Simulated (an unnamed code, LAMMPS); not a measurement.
# Glassy 53SiO2-26Al2O3-11ZnO-11CaO (mol %) (63 atoms): a short ab initio trajectory, part 2 of 2

Wanted: a short trajectory of glassy 53SiO2-26Al2O3-11ZnO-11CaO (mol %) (63 atoms) with its pair distributions.

unnamed code; Kohn-Sham DFT, PBE, PAW (set soft_2), plane waves.

The cell: 10 Si, 10 Al, 2 Zn, 2 Ca and 39 O. The quench rate of 6 K/ps is orders of magnitude faster than experiment. The starting topology of bonds comes from the classical model. The Brillouin zone is sampled at Γ only, in a cell whose shortest periodic width is 9 Å.

So far. Step 3 (Dynamics at 900 K): Over the second half of 200 fs the temperature averages 774 K with swings of 49 K r.m.s. The conserved energy stays within 0.17 meV/atom, peak to peak. From first frame to last Ca has the largest mean square displacement, 0.14 Å² at the end; the farthest move is 0.67 Å. The run spans 0.20 ps, too short for its means to be equilibrium values.

## Step 4: Structure statistics late in the run

The g(r) is a mean over the second half.

Density 2.92 g/cm³, 12.50 Å³ an atom.

Mean of 14 frames. Pair distribution functions g(r), in bins of 0.2 Å:

```tsv
r (Å)	total	O-O	O-Al	O-Si	O-Ca	O-Zn	Al-Al
1.50	0.65	0.00	0.00	3.31	0.00	0.00	0.00
1.70	2.73	0.00	5.50	8.34	0.00	0.27	0.00
1.90	0.99	0.00	4.19	0.26	0.00	2.91	0.00
2.10	0.32	0.00	0.68	0.00	1.35	3.25	0.00
2.30	0.23	0.12	0.08	0.00	2.46	1.86	0.00
2.50	0.60	1.29	0.00	0.00	1.67	1.01	0.00
2.70	1.44	3.27	0.23	0.06	2.04	0.28	1.22
2.90	1.23	2.25	0.42	0.21	0.65	0.00	2.19
3.10	1.19	1.25	0.54	0.39	0.47	0.52	4.12
3.30	0.97	0.72	0.69	0.88	0.74	0.87	1.85
3.50	0.89	0.62	0.95	1.33	0.58	0.63	0.18
3.70	1.01	0.53	1.40	1.55	1.31	1.68	0.13
3.90	0.95	0.59	1.30	1.57	0.93	0.82	0.54
4.10	0.93	0.58	1.29	1.68	1.05	0.71	0.43
4.30	1.06	0.71	1.44	1.44	1.19	1.75	0.51
4.50	1.02	0.93	1.19	0.92	1.09	1.51	1.10
```

## Step 5: Single point at the last frame

The last frame is solved again with fuller output, to read the electronic structure of a thermally displaced geometry.

Input file input.yaml:

```yaml
crystal:
  lattice:
    - [9.23443, 0.0, 0.0]
    - [0.0, 9.23443, 0.0]
    - [0.0, 0.0, 9.23443]
  atoms:
    - { symbol: Si, position: [0.34499, 0.05181, 0.14266] }
    - { symbol: Si, position: [0.38079, 0.94874, 0.81371] }
    - { symbol: Si, position: [0.33049, 0.89909, 0.43443] }
    - { symbol: Si, position: [0.01933, 0.70103, 0.10265] }
    - { symbol: Si, position: [0.64568, 0.7741, 0.91597] }
    - { symbol: Si, position: [0.30804, 0.47355, 0.77178] }
    - { symbol: Si, position: [0.52235, 0.38574, 0.53875] }
    - { symbol: Si, position: [0.64618, 0.13699, 0.73366] }
    - { symbol: Si, position: [0.58048, 0.69623, 0.4584] }
    - { symbol: Si, position: [0.06356, 0.04266, 0.74092] }
    - { symbol: Al, position: [0.85408, 0.318, 0.20301] }
    - { symbol: Al, position: [0.81276, 0.85114, 0.6385] }
    - { symbol: Al, position: [0.49988, 0.31308, 0.21102] }
    - { symbol: Al, position: [0.99385, 0.31624, 0.8832] }
    - { symbol: Al, position: [0.22244, 0.23581, 0.49913] }
    - { symbol: Al, position: [0.71686, 0.57624, 0.20825] }
    - { symbol: Al, position: [0.13732, 0.75654, 0.6539] }
    - { symbol: Al, position: [0.89024, 0.60962, 0.8047] }
    - { symbol: Al, position: [0.16889, 0.3681, 0.21101] }
    - { symbol: Al, position: [0.68132, 0.08283, 0.05718] }
    - { symbol: Zn, position: [0.03635, 0.05348, 0.11794] }
    - { symbol: Zn, position: [0.62624, 0.42758, 0.89939] }
    - { symbol: Ca, position: [0.99569, 0.5964, 0.42622] }
    - { symbol: Ca, position: [0.36025, 0.64096, 0.11844] }
    - { symbol: O, position: [0.13688, 0.57735, 0.18357] }
    - { symbol: O, position: [0.55984, 0.54988, 0.54342] }
    - { symbol: O, position: [0.35307, 0.36529, 0.62225] }
    - { symbol: O, position: [0.9952, 0.62136, 0.65017] }
    - { symbol: O, position: [0.10362, 0.1728, 0.63437] }
    - { symbol: O, position: [0.22408, 0.16193, 0.17063] }
    - { symbol: O, position: [0.22734, 0.92594, 0.72888] }
    - { symbol: O, position: [0.01021, 0.67127, 0.92899] }
    - { symbol: O, position: [0.0895, 0.85642, 0.13403] }
    - { symbol: O, position: [0.65173, 0.38724, 0.14453] }
    - { symbol: O, position: [0.70864, 0.91928, 0.98546] }
    - { symbol: O, position: [0.98159, 0.90465, 0.67836] }
    - { symbol: O, position: [0.74182, 0.72208, 0.77349] }
    - { symbol: O, position: [0.19437, 0.79228, 0.46614] }
    - { symbol: O, position: [0.86515, 0.69274, 0.19238] }
    - { symbol: O, position: [0.33007, 0.98995, 0.97335] }
    - { symbol: O, position: [0.47603, 0.08453, 0.74938] }
    - { symbol: O, position: [0.35333, 0.40442, 0.16796] }
    - { symbol: O, position: [0.31067, 0.06709, 0.47328] }
    - { symbol: O, position: [0.12858, 0.36144, 0.39369] }
    - { symbol: O, position: [0.73996, 0.75425, 0.49763] }
    - { symbol: O, position: [0.47628, 0.83879, 0.50576] }
    - { symbol: O, position: [0.71287, 0.18676, 0.90275] }
    - { symbol: O, position: [0.15671, 0.40244, 0.82312] }
    - { symbol: O, position: [0.43658, 0.47602, 0.89371] }
    - { symbol: O, position: [0.65326, 0.63435, 0.01722] }
    - { symbol: O, position: [0.7504, 0.0168, 0.65876] }
    - { symbol: O, position: [0.6274, 0.29136, 0.656] }
    - { symbol: O, position: [0.52023, 0.12805, 0.13817] }
    - { symbol: O, position: [0.84029, 0.43472, 0.85769] }
    - { symbol: O, position: [0.5637, 0.66433, 0.28809] }
    - { symbol: O, position: [0.37397, 0.90606, 0.2471] }
    - { symbol: O, position: [0.02421, 0.12904, 0.88922] }
    - { symbol: O, position: [0.01237, 0.32208, 0.08876] }
    - { symbol: O, position: [0.48136, 0.80254, 0.83155] }
    - { symbol: O, position: [0.80593, 0.45204, 0.32639] }
    - { symbol: O, position: [0.27248, 0.63679, 0.71007] }
    - { symbol: O, position: [0.83196, 0.13084, 0.18013] }
    - { symbol: O, position: [0.52477, 0.30408, 0.39584] }
kpoints:
  mp_grid: { grid: [1, 1, 1] }
hamiltonian:
  xc: pbe
scf:
  occupations: { method: fixed }
output:
  forces: true
  stress: true
  populations: true
  dos:
    method: { smearing: { sigma: 0.15 } }
    de: 0.1
    projected: { site_lists: { Al: [Al], Ca: [Ca], O: [O], Si: [Si], Zn: [Zn] } }
  eigenvalues: true
  write_density: true
  write_potential: true
  volumetric_format: npy
  elf: true
```

Started as:

```console
dft run input.yaml --threads 4 --pin off --max-ram 8192MiB --backend cpu --events-out ev --progress --plain --runs-dir out
```

Numbers of over 12 decimals in the logs are rounded to 6 here.

The program printed:

```text
[...]
Crystal: 63 atoms, lattice volume = 787.463 Å³
Basis set: ecut = 420 eV, 15515 PW (Γ), exchange–correlation on 128×128×128 points (8 copies of the dense FFT grid, shifted against one another)
Bands: 237, of which v1, the nominal top of the filled ones, is band 174 counted from 1 (173 counted from 0)
Symmetry: 1 space group operations
[...]
k-points: 1
[...]
SCF iter   1: F=—  HF=-44203.028219 eV  |F-HF|=—  |Δ(HF+E_count)|=         —  Δρ=2.40e-3  dr2=5.48e-2  ethr=1.77e-3  ⟨swp⟩=5.0  Hψ=866  notcnv=0  defer=61
[...]
SCF iter   9: F=-44203.030741 eV  HF=-44203.030741 eV  |F-HF|=1.24e-8  |Δ(HF+E_count)|=   2.62e-7  Δρ=2.32e-6  dr2=4.92e-8  ethr=2.87e-11  ⟨swp⟩=22.0  Hψ=2457  notcnv=0
SCF 1 converged in 9 iterations: F = -44203.030741 eV  dr2 = 4.92e-8
[...]
SCF converged after 9 iterations
Free energy (F): -44203.030741 eV
[...]
Internal energy: -44203.030741 eV  (E = F + TS)
E sigma→0 (E₀):  -44203.030741 eV
Fermi energy:    4.456428 eV
[...]
--- Forces (eV/Å), atoms counted from 1 ---
  atom   1  Si     3.91576131    -4.01230489    -1.51682786
  atom   2  Si     2.10370128     0.05102442     0.31005685
  atom   3  Si    -0.43420817     1.07447745    -2.36474460
  atom   4  Si    -0.18243294    -0.53229711     0.89887375
  atom   5  Si    -1.47194933     0.46492465    -0.70787861
  atom   6  Si    -1.58086580     0.84350652    -0.37829268
  atom   7  Si    -0.52541742    -2.42639854     4.00294124
  atom   8  Si     0.44025620    -0.42151481     1.75785297
  atom   9  Si     0.25440532     3.41580587    -0.23363967
  atom  10  Si     2.77095537     1.88702894    -0.79283145
  atom  11  Al    -1.59060530    -0.13732993    -0.22840755
  atom  12  Al    -2.46630214    -1.91704336    -0.76332366
  atom  13  Al     1.07213121    -1.06918162     0.60596341
  atom  14  Al     1.09003668     2.04609586     1.10699391
[...]
atom  62  O     -0.48956529    -0.76485117    -0.23394571
  atom  63  O     -0.72119745    -1.40354708    -1.94716945
  max |Σ_I F_I| component: 1.45e-4 eV/Å
--- Stress (GPa, compression-positive) ---
        3.324289       2.305571       0.133084
        2.305565       4.185968       0.517905
        0.133092       0.517890       4.857475
  P = ⅓ Tr σ = 4.1226 GPa (41.226 kbar)
--- Band table (eV) ---
[...]
--- Löwdin populations: 63 sites ---
  site symbol       q [e]
     0     Si      2.3050
     1     Si      2.2529
     2     Si      2.2940
[...]
62      O      6.8141
  spilling = 0.011304 (of n_electrons = 348.000000)
```

Run time: 2.6 s. Hardware: 4 threads of AMD EPYC 9R45, shared host; peak memory 1 GiB.

The run gave:

```yaml
free_energy: -44203.0307 eV
free_energy_per_atom: -701.6354 eV/atom
scf_cycles: 9
pressure: 4.123 GPa
r_m_s_force_component: 1.273 eV/Å
longest_force: 5.808 eV/Å
fermi_energy: 4.456 eV
spacing_of_highest_filled_and_lowest_empty_level: 3.376 eV
spilling_of_the_projection: 0.0113
```

Length of the force by element:

```tsv
element	coordination	atoms	mean length of the force (eV/Å)	spread	least	most
Al	all	10	2.17	0.598	1.46	3.22
Ca	all	2	1.70	0.938	0.763	2.64
O	all	39	1.71	0.814	0.655	4.03
Si	all	10	2.86	1.41	1.06	5.81
Zn	all	2	1.66	0.396	1.26	2.05
```

Löwdin charges by element (they lack the spilled electrons, 0.062 e an atom on average):

```tsv
element	coordination	atoms	mean charge (e)	spread	least	most
Al	all	10	1.33	0.0509	1.24	1.41
Ca	all	2	1.82	0.0097	1.81	1.83
O	all	39	-0.849	0.0607	-0.971	-0.747
Si	all	10	1.71	0.0459	1.61	1.76
Zn	all	2	1.52	2.0e-4	1.52	1.52
```

Density of states as counts of states in windows of 1 eV (from the Fermi level), total and the larger projections:

```tsv
from (eV)	to (eV)	total	O p	Zn d	Si p	O s
-18	-17	25.2	0.3	0.0	1.8	19.5
-17	-16	15.6	0.1	0.0	1.0	12.4
-16	-15	0.7	0.0	0.0	0.0	0.6
-15	-10	0.0	0.0	0.0	0.0	0.0
-10	-9	4.0	2.7	0.0	0.2	0.2
-9	-8	5.5	3.8	0.0	0.2	0.3
-8	-7	9.2	6.5	0.1	0.7	0.4
-7	-6	20.2	14.7	0.7	1.8	0.5
-6	-5	29.6	18.7	5.8	2.1	0.6
-5	-4	37.6	22.8	9.5	1.7	0.8
-4	-3	36.4	30.4	1.6	1.1	0.7
-3	-2	43.5	38.9	0.9	0.8	0.7
-2	-1	45.7	42.4	0.8	0.5	0.4
-1	0	20.6	19.4	0.3	0.2	0.1
0	1	1.8	1.7	0.0	0.0	0.0
1	3	0.0	0.0	0.0	0.0	0.0
3	4	2.0	0.1	0.0	0.0	0.5
4	5	1.4	0.2	0.0	0.1	0.2
```

With fixed occupations the program's Fermi level is the highest filled level; weight inside the gap is the broadening of levels at its edges.

Between -26 and -18 eV lie 48 more states.

The levels nearest the highest filled one (over half full), pooled over k-points and spins:

```tsv
level less the highest filled one (eV)	occupation
-0.531	2
-0.419	2
-0.374	2
-0.279	2
-0.0703	2
0	2
3.38	0
4.92	0
5.33	0
5.52	0
5.64	0
5.83	0
```

Electrostatic potential energy in the bc plane at fractional x = 0.010, with atoms of Si and Al and Ca and O within 0.2 Å of it. With pseudopotentials it is smooth inside the atoms' cores, unlike the true potential.

Ten even steps from '_' (-42 eV) to '@' (11 eV), each cell a mean:
```
@@@@%%##%%%%%%******%%@@@@@@@@@@==..::##@@@@@@@@@@@@
@@%%==..::##**********%%@@@@@@%%::____++@@@@@@@@@@@@
@@##::____++++**####++%%@@@@@@@@++::--%%@@@@@@@@@@@@
%%##==::--##**********%%@@@@@@%%%%##%%@@@@@@@@@@@@%%
++==++**%%%%##**++**##@@@@@@@@%%%%%%@@@@@@@@@@@@%%##
..__::**%%@@%%%%%%%%@@@@@@@@@@%%%%%%@@@@@@@@%%%%##++
..__::**%%@@@@@@@@@@@@@@@@@@@@##++##%%%%%%%%++::::==
++==**##@@@@@@@@@@@@@@@@@@@@%%::__::##%%%%%%--____==
%%%%%%@@@@@@@@@@@@@@@@@@@@@@##::__::##%%%%%%++----##
@@@@@@@@@@@@@@@@@@@@@@@@@@@@@@++==**%%%%%%%%%%%%%%@@
@@@@@@@@@@@@@@@@@@@@@@@@@@@@%%%%%%%%%%%%@@@@@@@@@@@@
@@@@@@@@@@@@@@@@@@@@@@@@@@%%**==++##%%%%@@@@@@@@@@@@
@@@@@@@@@@@@@@@@@@@@@@@@%%**::____==##%%@@@@@@@@@@@@
@@@@@@@@@@@@@@@@@@@@@@@@%%++______::**%%@@@@@@@@@@@@
@@@@@@@@@@@@@@@@@@@@@@@@%%**::____--##%%@@@@@@@@@@@@
@@@@@@@@@@@@@@@@@@@@@@@@@@%%**==++##%%@@@@@@@@@@@@@@
@@@@@@@@@@@@@@@@@@@@@@@@@@@@%%%%%%%%@@@@@@@@@@@@@@@@
@@@@@@@@@@@@@@@@%%%%@@@@@@@@@@@@@@@@@@@@@@@@@@@@@@@@
%%####%%@@@@@@@@%%%%@@@@@@@@@@@@%%%%%%%%@@@@@@@@@@@@
==----**%%@@@@%%%%%%@@@@@@@@@@@@##==--==##%%@@@@@@##
::....==%%@@%%++::--%%@@@@@@@@%%==______++####%%%%++
::..::==%%@@##::____**@@@@@@@@%%--______==%%%%@@%%**
++--==**%%@@%%--..::##@@@@@@@@%%**..__..**%%@@@@@@%%
%%%%%%%%@@@@@@%%**##@@@@@@@@@@@@%%++++##%%@@@@@@@@@@
```
Columns run along b (9.2 Å; values clipped at the 3rd and 97th percentile), rows up along c (9.2 Å). Atoms in or near the plane, at fractional coordinates: Si at (0.70, 0.10), Al at (0.32, 0.88), Ca at (0.60, 0.43), O at (0.62, 0.65), O at (0.67, 0.93), O at (0.13, 0.89), O at (0.32, 0.09).

ELF in the bc plane at fractional x = 0.010, with atoms of Si and Al and Ca and O within 0.2 Å of it. It is the smooth field of the valence electrons, not physical close to the nuclei.

Ten even steps from '0' (0.00) to '9' (0.85), each cell a mean:
```
14787413663000389789510000
48989940000000498469720000
58857960000100389899720001
58988960001100147886300011
26886530012100011221003443
32332110111000355421047887
61233321000003799862179899
72477763000015986884279779
52578874100027986884169999
21368863000015899984137886
00256531000001234431002442
00123100011002565310000000
00000001343016999830000000
00000013554117999950000000
00000013554105999940000000
00000012342102687410000000
00000001111000011000000000
11000001110000010111012210
11110013432001222222246531
11111147875201333222478741
00011279888401233111688841
00011388479510122121588741
11110289889510024542356521
11121048997300158997312211
```
Columns run along b (9.2 Å), rows up along c (9.2 Å). Atoms in or near the plane, at fractional coordinates: Si at (0.70, 0.10), Al at (0.32, 0.88), Ca at (0.60, 0.43), O at (0.62, 0.65), O at (0.67, 0.93), O at (0.13, 0.89), O at (0.32, 0.09).

Mean Löwdin charges: Al +1.33, Ca +1.82, O -0.85, Si +1.71, Zn +1.52 e (they miss 1.1 % of the electrons, so they add up to more than the cell's charge).

Local excerpt of 14 atoms (numbers count through the whole input) about Zn22, one of the 2 Zn atoms; x, y, z are measured from there.

```tsv
atom	x	y	z	distance (Å)	Löwdin charge (e)	Fx	Fy	Fz (eV/Å)
Zn22	0.00	0.00	0.00	0.00	1.52	1.75	-0.82	0.69
O49	-1.75	0.45	-0.05	1.81	-0.96	-1.60	0.12	-1.12
O54	1.98	0.07	-0.39	2.01	-0.92	0.27	-0.40	-0.45
O50	0.25	1.91	1.09	2.21	-0.86	-0.74	-0.10	0.26
O34	0.24	-0.37	2.26	2.31	-0.89	2.03	0.45	-2.52
O47	0.80	-2.22	0.03	2.36	-0.85	-1.36	0.10	-2.43
O52	0.01	-1.26	-2.25	2.58	-0.80	0.01	1.80	-1.16
Al18	2.44	1.68	-0.87	3.09	1.33	1.06	-1.95	0.32
Si8	0.18	-2.68	-1.53	3.09	1.71	0.44	-0.42	1.76
O37	1.07	2.72	-1.16	3.14	-0.82	0.32	1.06	-0.06
Si6	-2.94	0.42	-1.18	3.19	1.67	-1.58	0.84	-0.38
Si5	0.18	3.20	0.15	3.21	1.68	-1.47	0.46	-0.71
Al16	0.84	1.37	2.85	3.27	1.26	-0.68	-0.03	-1.31
Al13	-1.17	-1.06	2.88	3.28	1.34	1.07	-1.07	0.61
```

## Step 6: A changed input

The input is spoilt on purpose; the run shows how that looks.

input.yaml, the sections that differ from step 5:

```yaml
scf:
  occupations: { method: fermi_dirac, width: 0.3 }
  n_extra_bands: 0
  max_iter: 100
output:
  forces: true
# crystal, kpoints, hamiltonian: as in step 5
```

The program printed:

```text
Error: inconsistent input (scf.n_extra_bands, scf.occupations.method): n_bands = 174 leaves no empty band above the 174 bands per channel that the deck's 348 electrons occupy, and the occupations search for the Fermi level (a smearing at a finite width, or tetrahedra): [...]
```

It took 0.04 s on 4 threads; peak memory 0.11 GiB.

The program refused the input before any cycle.

The program's message: “Error: inconsistent input (scf.n_extra_bands, scf.occupations.method): n_bands = 174 leaves no empty band above the 174 bands per channel that the deck's 348 electrons occupy, and the occupations sear …”

The fault in the input: too few bands (scf.n_extra_bands = 0 and scf.occupations = {"method": "fermi_dirac", "width": 0.3}). The fix is to take out scf.n_extra_bands.

## Step 7: Results

```
mean temperature, second half                                : 774.3 K
temperature swing, second half                               : 48.66 K
slope of the conserved energy against time, by least squares : 0.0723 meV/atom/ps
free energy per atom                                         : -701.6354 eV/atom
pressure                                                     : 4.123 GPa
r.m.s. force component                                       : 1.273 eV/Å
gap (highest filled to lowest empty level)             : 3.376 eV
wall time of the 2 DFT runs                                  : 3 min
```

In words: Over the second half of 200 fs the temperature averages 774 K with swings of 49 K r.m.s. The conserved energy stays within 0.17 meV/atom, peak to peak. The run spans 0.20 ps, too short for its means to be equilibrium values. The highest filled and lowest empty levels differ by 3.38 eV (at Γ alone); a semilocal functional tends to put such gaps too low. In a disordered cell it changes from sample to sample, and tail or defect levels can set it.

Caveats: The pressure of 4.1 GPa is that of one thermal frame at a volume set beforehand, without the kinetic term.

[Logs are printed without paths, hosts, clocks, repeated set-up lines and the standing remarks that a program may print on its own settings, such as how far it seeks lower states.]

[Hosts, paths, dates, database ids (printed as entryN), source tags and the programs' standing remarks are cut or masked in the printed files.]
